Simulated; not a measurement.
**TiSi (model cell, started as layered BN type): following an unstable mode**

Wanted: the energy along a soft mode of TiSi (model cell, started as layered BN type) and the structure at the end.

Method: DFT PBEsol, scalar-relativistic, plane waves, PAW.

The structure was built from a prototype and need not be the compound's stable phase.

### Step 1. Starting point

Symmetry: P6_3/mmc, No. 194, hexagonal system. The conventional cell has a = 4.346 Å, b = 4.346 Å, c = 4.903 Å, α = 90.00°, β = 90.00°, γ = 120.00°. Nearest to Ti lie 5 Si at 2.45 to 2.51 Å. Si has 5 Ti at 2.45 to 2.51 Å nearest. Farther neighbours are not listed.

### Step 2. Response at finite wavevector

The cell comes from relaxations at this level that are not shown. Stability and thermal properties need the whole zone. Linear response on a 3×3×2 q mesh gives force constants as far as a supercell of that size would.

input.yaml

```yaml
crystal:
  lattice:
    - [4.3456968558, 0.0, 0.0]
    - [-2.1728484279, 3.7634838742, 0.0]
    - [0.0, 0.0, 4.9033771216]
  atoms:
    - { symbol: Ti, position: [0.3333333333, 0.6666666667, 0.25] }
    - { symbol: Ti, position: [0.6666666667, 0.3333333333, 0.75] }
    - { symbol: Si, position: [0.6666666667, 0.3333333333, 0.25] }
    - { symbol: Si, position: [0.3333333333, 0.6666666667, 0.75] }
kpoints:
  mp_grid: { grid: [12, 12, 8] }
hamiltonian:
  xc: pbesol
scf:
  occupations: { method: methfessel_paxton, width: 0.2 }
output:
  eigenvalues: true
phonons:
  method: dfpt
  qmesh: [3, 3, 2]
  temperatures: { t_max: 1000, t_step: 50 }
  qpath:
    path:
      - [[0.0, 0.0, 0.0], [0.5, 0.0, 0.0], [0.33333333, 0.33333333, 0.0], [0.0, 0.0, 0.0], [0.0, 0.0, 0.5], [0.5, 0.0, 0.5], [0.33333333, 0.33333333, 0.5], [0.0, 0.0, 0.5]]
      - [[0.5, 0.0, 0.5], [0.5, 0.0, 0.0]]
      - [[0.33333333, 0.33333333, 0.5], [0.33333333, 0.33333333, 0.0]]
    npoints: 10
```

Launch:

```
> dft run input.yaml --threads 4 --pin off --max-ram 7168MiB --backend cpu --events-out ev --progress --plain --runs-dir out
```

Numbers of over 12 decimals in the logs are rounded to 6 here.

Log:

```text
Warning: phonons: the dynamical matrix that this run interpolates holds no multipole term above the dipole-dipole one, and a site of this crystal is no centre of inversion, so its interpolated transverse optical and acoustic branches and sound speeds can stay off near Gamma, and the density of states and the thermodynamics with them. What a run solves at a wave vector of phonons.qpoints, Gamma apart, where the deck admits one, is free of this, and under fd what a larger phonons.supercell samples
Engine: dft, aarch64-unknown-linux-gnu
Pseudopotentials: kind: paw
Pseudopotential: Ti, paw, valence charge 12, recommended cutoff 420 eV (normal), Ti.paw
Pseudopotential: Si, paw, valence charge 4, recommended cutoff 420 eV (normal), Si.paw
Functional definition: PBEsol
  exchange = pbesol_x
  correlation = pbesol_c
Crystal: 4 atoms, lattice volume = 80.195 Å³
Basis set: ecut = 420 eV, 1547 PW (Γ), exchange–correlation on 60×60×72 points (8 copies of the dense FFT grid, shifted against one another)
Bands: 20, of which v1, the nominal top of the filled ones, is band 16 counted from 1 (15 counted from 0)
Symmetry: 24 space group operations
k-points: 95 of 1152
Non-local potential: Ti, projectors of the file, l = 0: 3, l = 1: 2, l = 2: 3, l = 3: 1
Non-local potential: Si, projectors of the file, l = 0: 2, l = 1: 2, l = 2: 2
PAW form: soft (Blöchl's): semilocal exchange-correlation on the pseudo side does not see the compensation charge
PAW frozen core: Ti, regenerated for the run's functional, and the local potential with it (the file was generated under x = pbe(κ = 0.804, μ = 0.219515), c = pbe(β = 0.066725))
PAW frozen core: Si, regenerated for the run's functional, and the local potential with it (the file was generated under x = pbe(κ = 0.804, μ = 0.219515), c = pbe(β = 0.066725))
PAW one-centre angular grid: Ti, 590 points (default); XC on 64 Gauss nodes
PAW one-centre angular grid: Si, 110 points (default); XC on 64 Gauss nodes
Initial density: superposition of atomic densities (neutral atoms: chi_scale 0, normalization atom), corrected by the library's trained network
Initial wavefunctions: pseudopotential atomic-orbital guess
Functional: x = pbesol(κ = 0.804, μ = 0.123457), c = pbesol(β = 0.046)
SCF iter   1: F=—  HF=-6191.038154 eV  |F-HF|=—  |Δ(HF+E_count)|=         —  Δρ=7.45e-3  dr2=3.69e-2  ethr=1.77e-3  ⟨swp⟩=5.0  Hψ=8743  notcnv=0
preconditioner: auto → Kerker (q_TF=auto, 2.341 Å⁻¹)  [metal: Δε(μ)=0.037 eV  Ē_g=4.269 eV  σ=0.200 eV  W_gap=0.15  n_scr=20 (ndim 8)  ℏωp=16.6 eV  f_vac=0.001  D(μ)=0.59/eV (n_scr^D=0)]
SCF iter   2: F=—  HF=-6191.027777 eV  |F-HF|=—  |Δ(HF+E_count)|=   1.04e-2  S|Δr|=    0.00e0  Δρ=2.99e-3  dr2=6.48e-3  ethr=1.15e-4  ⟨swp⟩=2.0  Hψ=3809  notcnv=0
SCF iter   3: F=—  HF=-6191.026048 eV  |F-HF|=—  |Δ(HF+E_count)|=   1.73e-3  S|Δr|=    0.00e0  Δρ=1.03e-3  dr2=8.48e-4  ethr=2.03e-5  ⟨swp⟩=2.6  Hψ=3245  notcnv=0
SCF iter   4: F=—  HF=-6191.025932 eV  |F-HF|=—  |Δ(HF+E_count)|=   1.16e-4  S|Δr|=    0.00e0  Δρ=2.73e-4  dr2=6.55e-5  ethr=2.65e-6  ⟨swp⟩=2.2  Hψ=2624  notcnv=0
SCF iter   5: F=—  HF=-6191.025947 eV  |F-HF|=—  |Δ(HF+E_count)|=   1.49e-5  S|Δr|=    0.00e0  Δρ=6.80e-5  dr2=7.68e-6  ethr=2.05e-7  ⟨swp⟩=2.0  Hψ=2624  notcnv=0
SCF iter   6: F=—  HF=-6191.025953 eV  |F-HF|=—  |Δ(HF+E_count)|=   5.92e-6  S|Δr|=    0.00e0  Δρ=1.64e-5  dr2=4.14e-7  ethr=2.40e-8  ⟨swp⟩=2.0  Hψ=2593  notcnv=0
SCF iter   7: F=—  HF=-6191.025952 eV  |F-HF|=—  |Δ(HF+E_count)|=   1.47e-6  S|Δr|=    0.00e0  Δρ=4.42e-6  dr2=2.01e-8  ethr=1.29e-9  ⟨swp⟩=2.0  Hψ=2556  notcnv=0
SCF iter   8: F=—  HF=-6191.025952 eV  |F-HF|=—  |Δ(HF+E_count)|=   3.30e-9  S|Δr|=    0.00e0  Δρ=9.41e-7  dr2=7.65e-10  ethr=6.29e-11  ⟨swp⟩=2.2  Hψ=2600  notcnv=0
SCF iter   9: F=—  HF=-6191.025952 eV  |F-HF|=—  |Δ(HF+E_count)|=  3.58e-10  S|Δr|=    0.00e0  Δρ=2.22e-7  dr2=3.75e-11  ethr=2.39e-12  ⟨swp⟩=2.0  Hψ=2440  notcnv=0
SCF iter  10: F=-6191.025952 eV  HF=-6191.025952 eV  |F-HF|=2.73e-12  |Δ(HF+E_count)|=  1.82e-11  S|Δr|=    0.00e0  Δρ=6.87e-8  dr2=4.33e-12  ethr=1.00e-12  ⟨swp⟩=5.4  Hψ=7894  notcnv=0
SCF 1 converged in 10 iterations: F = -6191.025952 eV  dr2 = 4.33e-12
  greatest PAW one-centre occupation: 0.999 electrons in one spin orbital (limit 2), on the Ti atom at site 1 (counted from 0), in its partial waves of l = 0
Initial density: read from a saved state, or passed on in memory by an earlier SCF of this step, an earlier step, the calling program or the single point that the run made first
iter 1 solved again at ethr=2.95e-8 eV; its pass at ethr=3.10e-3 eV (dr2=9.44e-6 eV) is discarded
SCF iter   1: F=—  HF=-6191.025954 eV  |F-HF|=—  |Δ(HF+E_count)|=         —  Δρ=2.21e-7  dr2=3.92e-11  ethr=2.95e-8  ⟨swp⟩=4.1  Hψ=14729  notcnv=0
eigensolver tolerance schedule: the retry pair's looser diagonalisation over-reported the residual by 240961.32 of it (diagonalisation noise at an unbounded share of the residual, at the tolerance the schedule requests for it); recorded, not acted on — ethr = c·dr2/N_el stays at c = 1.0e-1
preconditioner: auto → Kerker (q_TF=auto, 2.341 Å⁻¹)  [metal: Δε(μ)=0.024 eV  Ē_g=4.210 eV  σ=0.200 eV  W_gap=0.10  n_scr=20 (ndim 8)  ℏωp=16.6 eV  f_vac=0.000  D(μ)=0.71/eV (n_scr^D=0)]
SCF iter   2: F=—  HF=-6191.025952 eV  |F-HF|=—  |Δ(HF+E_count)|=   1.86e-6  S|Δr|=    0.00e0  Δρ=1.35e-7  dr2=1.35e-11  ethr=1.00e-12  ⟨swp⟩=3.1  Hψ=4397  notcnv=0
SCF iter   3: F=-6191.025952 eV  HF=-6191.025952 eV  |F-HF|=1.82e-12  |Δ(HF+E_count)|=  5.46e-12  S|Δr|=    0.00e0  Δρ=8.05e-8  dr2=4.37e-12  ethr=1.00e-12  ⟨swp⟩=2.1  Hψ=3835  notcnv=0
SCF 2 converged in 3 iterations: F = -6191.025952 eV  dr2 = 4.37e-12
phonons: the bands overlap, so this run is a metal and interpolates without the dipole-dipole term. If the crystal is really an insulator or semiconductor, its LO-TO splitting is missing
NSCF: frozen V_eff on 95 k-points
WARN: eigensolver did not converge in 4 slots of this pass, the one above among them; of largest residual over every band (k=20): 1 band(s) unlocked (lowest unlocked band 19, counted from 0; max residual 4.26e-3 eV among the unlocked bands, 4.26e-3 eV over every band); of lowest unlocked band (k=15): band 19
NSCF: frozen V_eff on 215 k-points
DFPT response loops at q = (0, 0, 0) (fractional): preconditioner auto → Kerker (q_TF=auto, 2.341 Å⁻¹) (partly filled bands, converged f_vac=0.000); β = 1.00, the filter's whole step (`scf.mixing.beta` (0.50) is not read by the response loops under this deck's `scf.mixing.preconditioner`; to damp them name `kerker` or `kerker_dos`, under which they read `scf.mixing.beta`, and type it under 1.00, their step now; both keys bind the ground state too); Broyden in place of MSR1
NSCF: frozen V_eff on 430 k-points
DFPT response loops at q = (0, 0, -0.5) (fractional): mixed as the last ones told, above
NSCF: frozen V_eff on 780 k-points
DFPT response loops at q = (0, 0.333333, 0) (fractional): mixed as the last ones told, above
NSCF: frozen V_eff on 780 k-points
DFPT response loops at q = (0, 0.333333, -0.5) (fractional): mixed as the last ones told, above
NSCF: frozen V_eff on 780 k-points
DFPT response loops at q = (0.333333, 0.333333, 0) (fractional): mixed as the last ones told, above
NSCF: frozen V_eff on 780 k-points
DFPT response loops at q = (0.333333, 0.333333, -0.5) (fractional): mixed as the last ones told, above
SCF converged after 10 iterations
Stability not checked: this state was not tested for a lower state beside it, because cold or Methfessel-Paxton smearing, or corrected tetrahedra, fill the levels in a way that the test cannot read (fill_not_monotonic; see scf.lower_state_search)
Free energy (F): -6191.025952 eV
Harris-Foulkes:  -6191.025952 eV  (|F-HF|=2.73e-12)
Internal energy: -6191.031068 eV  (E = F + TS)
E sigma→0 (E₀):  -6191.027231 eV
Entropy (-TS):   0.005117 eV (1.279 meV/atom)
Fermi energy:    7.901991 eV
--- Per-component energies (eV) ---
  E_band       = -412.099139
  E_kinetic    = 625.011030
  E_local      = -2402.259266  (includes V_loc(G=0)·N_el)
  E_nonlocal   = 73.479687
  E_hartree    = 987.254862
  E_xc         = -302.893643
  E_vxc        = -336.667917  (∫ρ·V_xc dr)
  E_paw        = -3043.127187  (= ΣΔE_a)
  E_vpaw       = -346.172525  (= ΣTr[D̂ρ^β])
  E_aug_tail   = 0.000231  (compensation charges beyond the density's cutoff)
  E_ewald      = -2128.838673
  E_core_change = 0.341890  (= ΣΔE_core)
  E_smearing   = 0.005117  (= −TS)
  E_closure    = 0.000000  (closes the sum)
  Σ components = -6191.025952   (vs F -6191.025952, Δ=0.00e0)
--- Band table (eV; the first three rows and the last of 95) ---
  k-point 0: bands = [... 12 lower, 6.3168, 6.7998, 6.7998, 8.1143, 8.1143, 8.7270, 9.8731, 9.8731]
  k-point 1: bands = [... 12 lower, 6.2876, 6.6803, 6.6803, 8.3124, 8.3124, 8.4836, 9.9265, 9.9265]
  k-point 2: bands = [... 12 lower, 6.2242, 6.4618, 6.4618, 7.8383, 8.7523, 8.7523, 10.0103, 10.0103]
  k-point 94: bands = [... 12 lower, 5.8905, 5.8905, 7.3233, 7.3233, 8.3947, 8.3947, 9.8227, 9.8227]
--- Phonons (Γ-DFPT): 4 representative perturbations + reference (Σ response iterations 12) ---
  ASR residual: 2.879e-5 → 0.000e0 eV/Å²; symmetrization residual: 5.099e-6 eV/Å²
  ASR residual per site (eV/Å²): 2.88e-5 2.88e-5 7.09e-6 7.09e-6
  Γ frequencies (cm⁻¹): 0.00 0.00 0.00 114.83 164.07 164.07 335.15 335.15 359.24 359.24 430.56 442.72
--- Phonons (arbitrary-q DFPT): 6 irreducible q on the 3×3×2 mesh ---
  q = [0.0000, 0.0000, 0.0000] (star 1, of the zone-centre solve; hermiticity 7.91e-7, symmetrization 2.30e-13): 0.00 0.00 0.00 114.83 164.07 164.07 335.15 335.15 359.24 359.24 430.56 442.72
  q = [0.0000, 0.0000, -0.5000] (star 1, 4 solved perturbations in 620 linear systems a pass and spin channel, the states on 215 of 1152 k-point pairs; hermiticity 7.33e-7, symmetrization 3.68e-11): 94.37 94.37 94.37 94.37 285.88 285.88 347.34 347.34 347.34 347.34 357.36 357.36
  q = [0.0000, 0.3333, 0.0000] (star 6, 6 solved perturbations on 390 of 1152 k-point pairs; hermiticity 6.21e-7, symmetrization 5.61e-14): -21.52 61.51 107.09 155.58 161.19 203.86 320.59 337.27 341.47 372.64 440.03 444.25
  q = [0.0000, 0.3333, -0.5000] (star 6, 6 solved perturbations on 390 of 1152 k-point pairs; hermiticity 7.32e-7, symmetrization 8.85e-14): 88.31 88.31 173.50 173.50 295.86 295.86 327.15 327.15 357.35 357.35 361.57 361.57
  q = [0.3333, 0.3333, 0.0000] (star 2, 4 solved perturbations in 1090 linear systems a pass and spin channel, the states on 390 of 1152 k-point pairs; hermiticity 5.08e-7, symmetrization 2.58e-8): 46.33 90.97 90.97 127.98 230.49 230.49 305.25 305.25 349.77 373.53 444.78 444.78
  q = [0.3333, 0.3333, -0.5000] (star 2, 4 solved perturbations in 1090 linear systems a pass and spin channel, the states on 390 of 1152 k-point pairs; hermiticity 3.94e-7, symmetrization 8.64e-8): 64.67 64.67 230.02 230.02 297.03 297.03 301.54 301.54 362.69 362.69 363.18 363.18
  sum rule: each row above includes the acoustic sum rule's correction from the zone centre's row sums; it moved no ω² by more than (0.40 cm⁻¹)²
  mesh force constants: q→R imaginary residual 0.00e0; ASR residual 2.879e-5 → 0.000e0 eV/Å²; symmetrization residual 1.421e-14 eV/Å²
  interpolated dispersion: 93 rows × 12 modes
  density of states and harmonic sums: on the 18×18×14 q-mesh, interpolated from the force constants of a 3×3×2 supercell (no non-analytic term)
  largest difference from the sums on the solved wave vectors: F 9.81e-2 eV, S 1.32e-4 and C_V 3.35e-5 eV/K
  zero-point energy: 0.191659 eV/cell   skipped modes (ω ≤ 0): 43, of them read as no rigid motion or as one in doubt: 40 (1.104e-1 modes/cell left out, lowest -21.66 cm⁻¹)   left out of the sums: 9.26e-3 of the cell's modes: C_V's classical limit lies that fraction below 3 k_B per atom; for a crystal, a wire or a layer, F and S can be off by more, and a phonons.interpolated_qmesh denser along its periods is the remedy for the sampling
```

The job ended after 4.6 min (4 threads of Arm Neoverse V2, shared host; peak memory 1.8 GiB).

Numbers from this step:

```
volume per atom                                         : 20.05 Å³
gap on the k-mesh                                       : 0 eV
sum-rule residual before enforcement                    : 2.88e-5 eV/Å²
lowest frequency on the path                            : -21.65 cm⁻¹
point group                                             : 6/mmm
highest frequency on the path or at a solved wavevector : 447.8 cm⁻¹
highest optical mode at the zone centre (no LO-TO term) : 442.7 cm⁻¹
lowest optical zone-centre mode                         : 114.8 cm⁻¹
lowest mode on the q mesh (acoustic modes at Γ apart)   : -21.52 cm⁻¹
```

Frequencies (cm⁻¹) solved at each irreducible wavevector; negative means imaginary. Frequencies by wavevector, by row:

| q in reciprocal lattice units | star | mode 1 | mode 2 | mode 3 | mode 4 | mode 10 | mode 11 | mode 12 |
| --- | --- | --- | --- | --- | --- | --- | --- | --- |
| 0 0 0 | 1 | 0 | 0 | 0 | 114.8 | 359.2 | 430.6 | 442.7 |
| 0 0 -0.5 | 1 | 94.4 | 94.4 | 94.4 | 94.4 | 347.3 | 357.4 | 357.4 |
| 0 0.3333 0 | 6 | -21.5 | 61.5 | 107.1 | 155.6 | 372.6 | 440 | 444.2 |
| 0 0.3333 -0.5 | 6 | 88.3 | 88.3 | 173.5 | 173.5 | 357.4 | 361.6 | 361.6 |
| 0.3333 0.3333 0 | 2 | 46.3 | 91 | 91 | 128 | 373.5 | 444.8 | 444.8 |
| 0.3333 0.3333 -0.5 | 2 | 64.7 | 64.7 | 230 | 230 | 362.7 | 363.2 | 363.2 |

Interpolated from a 3×3×2 q mesh. Phonon branches along the path, in cm⁻¹:

```
    point  branch 1  branch 2  branch 3  branch 4  branch 9  branch 10  branch 11  branch 12
        Γ         0         0         0       115       359        359        431        443
  halfway       -20        49       110       126       347        369        439        442
        M       -22        74       103       153       343        376        440        448
  halfway        31        79       100       139       347        375        442        447
        K        46        91        91       128       350        374        445        445
  halfway        11        56       108       138       344        370        441        442
        Γ         0         0         0       115       359        359        431        443
  halfway        41        41       144       144       356        356        409        412
        A        94        94        94        94       347        347        357        357
  halfway        90        90       147       147       354        354        360        360
        L        88        88       203       203       360        360        363        363
  halfway        75        75       216       216       362        362        363        363
        H        65        65       230       230       363        363        363        363
  halfway        84        84       163       163       356        356        361        361
        A        94        94        94        94       347        347        357        357
jump to L        88        88       203       203       360        360        363        363
  halfway        34       134       180       198       348        371        413        422
        M       -22        74       103       153       343        376        440        448
jump to H        65        65       230       230       363        363        363        363
  halfway        41       108       192       192       354        371        419        419
        K        46        91        91       128       350        374        445        445
```

Symmetry leaves 6 wavevectors to solve. The lowest mode among them, the acoustic zeros apart, lies at q = (0, 0.333, 0) and is imaginary, 21.5i cm⁻¹, so the energy falls along it.

### Step 3. The mode frozen in, largest atomic shift 0 Å

The mode followed lies at q = (0, 0.333, 0) with frequency 21.5i cm⁻¹, the softest among the wavevectors solved. At small amplitude the distorted cell has space group no. 40 by a symmetry search on the positions. The undistorted cell that holds it gives the zero of energy on the same k mesh.

System of this step: TiSi (model cell, started as layered BN type). The structure is hexagonal, space group P6_3/mmc (No. 194). Conventional cell: a = 4.346 Å, b = 4.346 Å, c = 4.903 Å, α = 90.00°, β = 90.00°, γ = 120.00°. Ti has 5 Si at 2.45 to 2.51 Å nearest. Nearest to Si lie 5 Ti at 2.45 to 2.51 Å. Farther neighbours are not listed.

input.yaml

```yaml
crystal:
  lattice:
    - [-4.3456968558, 0.0, 0.0]
    - [0.0, 0.0, -4.9033771216]
    - [-2.1728484279, -11.2904516227, 0.0]
  atoms:
    - { symbol: Ti, position: [0.7777777778, 0.75, 0.4444444444] }
    - { symbol: Ti, position: [0.4444444444, 0.75, 0.1111111111] }
    - { symbol: Ti, position: [0.1111111111, 0.75, 0.7777777778] }
    - { symbol: Ti, position: [0.2222222222, 0.25, 0.5555555556] }
    - { symbol: Ti, position: [0.8888888889, 0.25, 0.2222222222] }
    - { symbol: Ti, position: [0.5555555556, 0.25, 0.8888888889] }
    - { symbol: Si, position: [0.2222222222, 0.75, 0.5555555556] }
    - { symbol: Si, position: [0.8888888889, 0.75, 0.2222222222] }
    - { symbol: Si, position: [0.5555555556, 0.75, 0.8888888889] }
    - { symbol: Si, position: [0.7777777778, 0.25, 0.4444444444] }
    - { symbol: Si, position: [0.4444444444, 0.25, 0.1111111111] }
    - { symbol: Si, position: [0.1111111111, 0.25, 0.7777777778] }
kpoints:
  mp_grid: { grid: [8, 8, 8] }
hamiltonian:
  xc: pbesol
scf:
  occupations: { method: methfessel_paxton, width: 0.2 }
output:
  forces: true
  stress: true
  eigenvalues: true
```

Log:

```text
[...]
Crystal: 12 atoms, lattice volume = 240.584 Å³
Basis set: ecut = 420 eV, 4695 PW (Γ), exchange–correlation on 60×72×160 points (8 copies of the dense FFT grid, shifted against one another)
Bands: 60, of which v1, the nominal top of the filled ones, is band 48 counted from 1 (47 counted from 0)
Symmetry: 24 space group operations
[...]
k-points: 105 of 512
[...]
k-point 0: bands = [... 44 lower, 7.2553, 7.7469, 7.7469, 7.8367, 7.8367, 8.1140, 8.1142, 8.7267, ... 8 higher]
  k-point 1: bands = [... 44 lower, 7.4106, 7.6305, 7.7047, 7.7981, 8.0500, 8.0948, 8.1042, 8.7446, ... 8 higher]
  k-point 2: bands = [... 44 lower, 7.4379, 7.5626, 7.6733, 7.8557, 8.0390, 8.0753, 8.2590, 8.6815, ... 8 higher]
  k-point 104: bands = [... 44 lower, 7.0107, 7.0107, 7.1747, 7.1747, 8.6340, 8.6340, 8.7651, 8.7651, ... 8 higher]
[key lines of the parts left out:]
SCF converged after 7 iterations
Free energy (F): -18573.076851 eV
Fermi energy:    7.898371 eV
P = ⅓ Tr σ = -0.0003 GPa (-0.003 kbar)
```

Wall time 16 s (4 threads); peak memory 1.3 GiB; 62 s of CPU time.

Numbers from this step:

```yaml
pressure: -2.52e-4 GPa
energy_from_the_undistorted_cell: 0 meV/atom
```

The run ends at a pressure of 0.00 GPa, with forces up to 0.0025 eV/Å.

(Part 1 of 2 ends here.)

[Logs are printed without paths, hosts, clocks, repeated set-up lines and the standing remarks that a program may print on its own settings, such as how far it seeks lower states.]

[Hosts, paths, dates, database ids (printed as entryN), source tags and the programs' standing remarks are cut or masked in the printed files.]
